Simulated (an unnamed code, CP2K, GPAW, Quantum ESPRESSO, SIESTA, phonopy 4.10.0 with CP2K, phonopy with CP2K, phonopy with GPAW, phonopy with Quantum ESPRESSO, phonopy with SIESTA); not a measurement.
# Rb3SeI (Pm-3m): zone-centre modes from displaced atoms, part 3 of 3

Aim: the zone-centre modes of Rb3SeI (Pm-3m) from the forces on displaced atoms, in more than one program.

Quantum ESPRESSO 7.5; DFT LDA, plane waves, GBRV ultrasoft pseudopotentials (first level; the others are named where they enter).

So far, highest optical zone-centre mode (no LO-TO term) (cm⁻¹): step 5 (force constants by phonopy, Quantum ESPRESSO LDA (own cell)) 158; step 8 (from forces to phonons, SIESTA LDA DZP (own cell)) 175; step 11 (from forces to phonons, GPAW LDA dzp) 185.

The structure was built from a prototype and need not be the compound's stable phase.

### 14. From forces to phonons, CP2K GFN1-xTB

Level of this step: GFN1-xTB tight binding, periodic (phonopy 4.10.0 with CP2K).

Contents of phonons.py:

```python
import numpy as np
import phonopy

ph = phonopy.load('phonopy_disp.yaml', produce_fc=False, is_nac=False)
f = np.load('forces.npy')
ph.forces = f - f.mean(axis=1, keepdims=True)
ph.produce_force_constants()
ph.symmetrize_force_constants()
ph.run_qpoints([[0, 0, 0]])
print('THz', np.round(ph.qpoints.frequencies[0], 3))
ph.set_irreps([0, 0, 0], degeneracy_tolerance=0.05)
ph.show_irreps()
```

Run with:

```
$ python phonons.py
```

Log:

```text
THz [-0.     0.     0.     0.327  0.327  0.327  1.949  1.949  1.949  2.751
  2.751  2.751  4.545  4.545  4.545]

-------------------------------
  Irreducible representations
-------------------------------
q-point: [0. 0. 0.]
Point group: m-3m
Point group at q-point: m-3m

Original rotation matrices:

     1         2         3         4         5         6
 --------  --------  --------  --------  --------  --------
  1  0  0  -1  0  0   0 -1  0   0  1  0  -1  0  0   1  0  0
  0  1  0   0 -1  0   1  0  0  -1  0  0   0 -1  0   0  1  0
  0  0  1   0  0 -1   0  0  1   0  0 -1   0  0  1   0  0 -1

     7         8         9        10        11        12
 --------  --------  --------  --------  --------  --------
[...]
13        14        15        16        17        18
 --------  --------  --------  --------  --------  --------
[...]
37        38        39        40        41        42
[...]
43        44        45        46        47        48
[...]
Transformation matrix:

 1.000  0.000  0.000
 0.000  1.000  0.000
[...]
C2        sgd       C3        S6        C4        S4
[...]
C3        S6        C2        sgd       C3        S6
[...]
C4        S4        C3        S6        C4        S4
[...]
C3        S6        C2        sgd       C3        S6
 --------  --------  --------  --------  --------  --------
[...]
C2        sgd       C3        S6        C4        S4
 --------  --------  --------  --------  --------  --------
[...]
0  0 -1   0  0  1   0  0 -1   0  0  1   0  0 -1   0  0  1
  0 -1  0   0  1  0  -1  0  0   1  0  0   0  1  0   0 -1  0

Character table:

  1 (  -0.000): T1u
    ( 3,   0.0) ( 3, 180.0) ( 1,   0.0) ( 1, 180.0) ( 1, 180.0) ( 1,   0.0)
    ( 1,   0.0) ( 1, 180.0) ( 1, 180.0) ( 1,   0.0) ( 1, 180.0) ( 1,   0.0)
    ( 1, 180.0) ( 1,   0.0) ( 1, 180.0) ( 1,   0.0) ( 0,   0.0) ( 0,   0.0)
[...]
4 (   0.327): T1u
[...]
7 (   1.949): T2u
[...]
10 (   2.751): T1u
[...]
13 (   4.545): T1u
[...]
( 0,   0.0) ( 0,   0.0) ( 1, 180.0) ( 1,   0.0) ( 0,   0.0) ( 0,   0.0)
    ( 1, 180.0) ( 1,   0.0) ( 0,   0.0) ( 0,   0.0) ( 1,   0.0) ( 1, 180.0)
```

Numbers from this step:

```yaml
highest_optical_zone_centre_mode_no_lo_to_term: 151.6 cm⁻¹
lowest_optical_zone_centre_mode: 10.91 cm⁻¹
```

No LO-TO term; unit eigenvectors of the mass-weighted matrix. The modes at Γ (shares of kinetic energy by element, %):

```csv
mode,frequency (cm⁻¹),symmetry,I %,Se %,Rb %
1,0.0,T1u,27,17,55
2,0.0,T1u,27,17,55
3,0.0,T1u,27,17,55
4,10.9,T1u,72,6,21
5,10.9,T1u,72,6,21
6,10.9,T1u,72,6,21
7,65.0,T2u,0,0,100
8,65.0,T2u,0,0,100
9,65.0,T2u,0,0,100
10,91.8,T1u,0,6,94
11,91.8,T1u,0,6,94
12,91.8,T1u,0,6,94
13,151.6,T1u,0,71,29
14,151.6,T1u,0,70,29
15,151.6,T1u,0,71,29
```

Displacements in mode 9 (65.0 cm⁻¹), the largest set to 1:
```
I1   0.00  0.00  0.00
Se2  0.00  0.00  0.00
Rb3  0.05  1.00  0.00
Rb4 -0.05  0.00 -0.28
Rb5  0.00 -1.00  0.28
```

Displacements in mode 15 (151.6 cm⁻¹), the largest set to 1:
```
I1   0.00  0.01  0.01
Se2  0.00  1.00  0.95
Rb3  0.00 -0.19 -0.53
Rb4  0.00 -0.56 -0.18
Rb5  0.00 -0.19 -0.18
```

The highest optical mode goes from 158 cm⁻¹ in the first level to 152 cm⁻¹ in the same cell, which was relaxed with LDA and not with GFN1-xTB. The imaginary modes of the first level are gone.

### 15. The two compared: Quantum ESPRESSO LDA GBRV ultrasoft 40 (own cell) and CP2K GFN1-xTB

Numbers from this step:

- root-mean-square difference: 58.05 cm⁻¹
- largest difference: 93.92 cm⁻¹

Optical modes, paired by symmetry label. Frequencies side by side, by row:

```csv
q (reciprocal lattice),mode,Quantum ESPRESSO LDA GBRV ultrasoft 40 (own cell) (cm⁻¹),CP2K GFN1-xTB (cm⁻¹)
0 0 0,1,-38.37,10.91
0 0 0,2,-38.37,10.91
0 0 0,3,-38.37,10.91
0 0 0,4,-28.92,65
0 0 0,5,-28.92,65
0 0 0,6,-28.92,65
0 0 0,10,44.99,91.76
0 0 0,11,44.99,91.76
0 0 0,12,44.99,91.76
0 0 0,13,158.1,151.6
0 0 0,14,158.1,151.6
0 0 0,15,158.1,151.6
```

The largest difference on the solved modes is 93.9 cm⁻¹, 59 % of the first level's highest frequency, on a mode that goes from 29i to 65 cm⁻¹.

### 16. The ladder

Results are set side by side.

Optical modes at the zone centre, no LO-TO term. Levels:

```csv
level,volume (Å³/atom),highest (cm⁻¹),median (cm⁻¹),lowest optical (cm⁻¹),imaginary modes
Quantum ESPRESSO LDA GBRV ultrasoft 40 (own cell),49.8,158.1,8,-38.4,6
SIESTA LDA DZP (own cell),52.19,175.2,11.3,-54.2,6
GPAW LDA dzp,49.8,184.7,1.5,-54.2,6
CP2K GFN1-xTB,49.8,151.6,78.4,10.9,0
```

The highest mode spans 151.6 to 184.7 cm⁻¹ over the rows.

### 17. Summary of results

```
space group after relaxation                                                       : Pm-3m
highest and lowest optical mode, Quantum ESPRESSO LDA GBRV ultrasoft 40 (own cell) : 158 and -38 cm⁻¹
highest and lowest optical mode, SIESTA LDA DZP (own cell)                         : 175 and -54 cm⁻¹
highest and lowest optical mode, GPAW LDA dzp                                      : 185 and -54 cm⁻¹
highest and lowest optical mode, CP2K GFN1-xTB                                     : 152 and 11 cm⁻¹
highest optical zone-centre mode (no LO-TO term) (first level)                     : 158.1 cm⁻¹
```

In words: With Quantum ESPRESSO LDA the optical modes of Rb3SeI at the zone centre run from 38i to 158 cm⁻¹, so the structure is a saddle point at this level. Without the LO-TO term the highest polar mode is the transverse one. In the first level's cell, GPAW LDA dzp misses Quantum ESPRESSO LDA GBRV ultrasoft 40 by 12 %, and CP2K GFN1-xTB, the farthest, misses it by 37 % of its highest frequency (root mean square). Each in its own relaxed cell, SIESTA LDA DZP misses Quantum ESPRESSO LDA GBRV ultrasoft 40 by 10 % of its highest frequency (root mean square). Of the further levels SIESTA LDA DZP (own cell) and GPAW LDA dzp stand closest, 5.7 % apart by the same measure, nearer to each other than either is to the first. Imaginary modes count as negative numbers here; near zero a small change of the force constants moves a frequency far, so these shares overstate differences in soft modes and another measure could rank the levels otherwise. The forces of GPAW LDA dzp don't sum to zero, a ripple of the grid, which takes part in the differences above. Only Quantum ESPRESSO LDA GBRV ultrasoft 40 (own cell), SIESTA LDA DZP (own cell) and GPAW LDA dzp have imaginary modes at the zone centre. No LO-TO term was added to the displaced-cell results, so polar modes near Γ lack their splitting. Fitted and semiempirical models are trusted only near the systems that they were fitted to. These are harmonic frequencies at zero temperature: anharmonic shifts and linewidths and thermal expansion are left out. Spin-orbit coupling is left out, which can matter for the heavy elements here. The unnamed code's run uses PAW files made for PBE under another functional. The structure is a hypothetical one, built on a prototype.

Wall times in the study that this comes from, which may hold more runs than are used here (Rb3SeI, 5 atoms, k-mesh 4×4×4), on shared hosts:

| program | run | level | cutoff | basis | supercell | hardware | wall time |
| --- | --- | --- | --- | --- | --- | --- | --- |
| unnamed code | SCF | LDA | 420 eV | – | – | 4 threads of Arm Neoverse V2 | 1.8 s |

[Host names and launcher messages were left out of these logs when they were recorded.]

[Logs are printed without paths, hosts, clocks, repeated set-up lines and the standing remarks that a program may print on its own settings, such as how far it seeks lower states.]

[Hosts, paths, dates, database ids (printed as entryN), source tags and the programs' standing remarks are cut or masked in the printed files.]
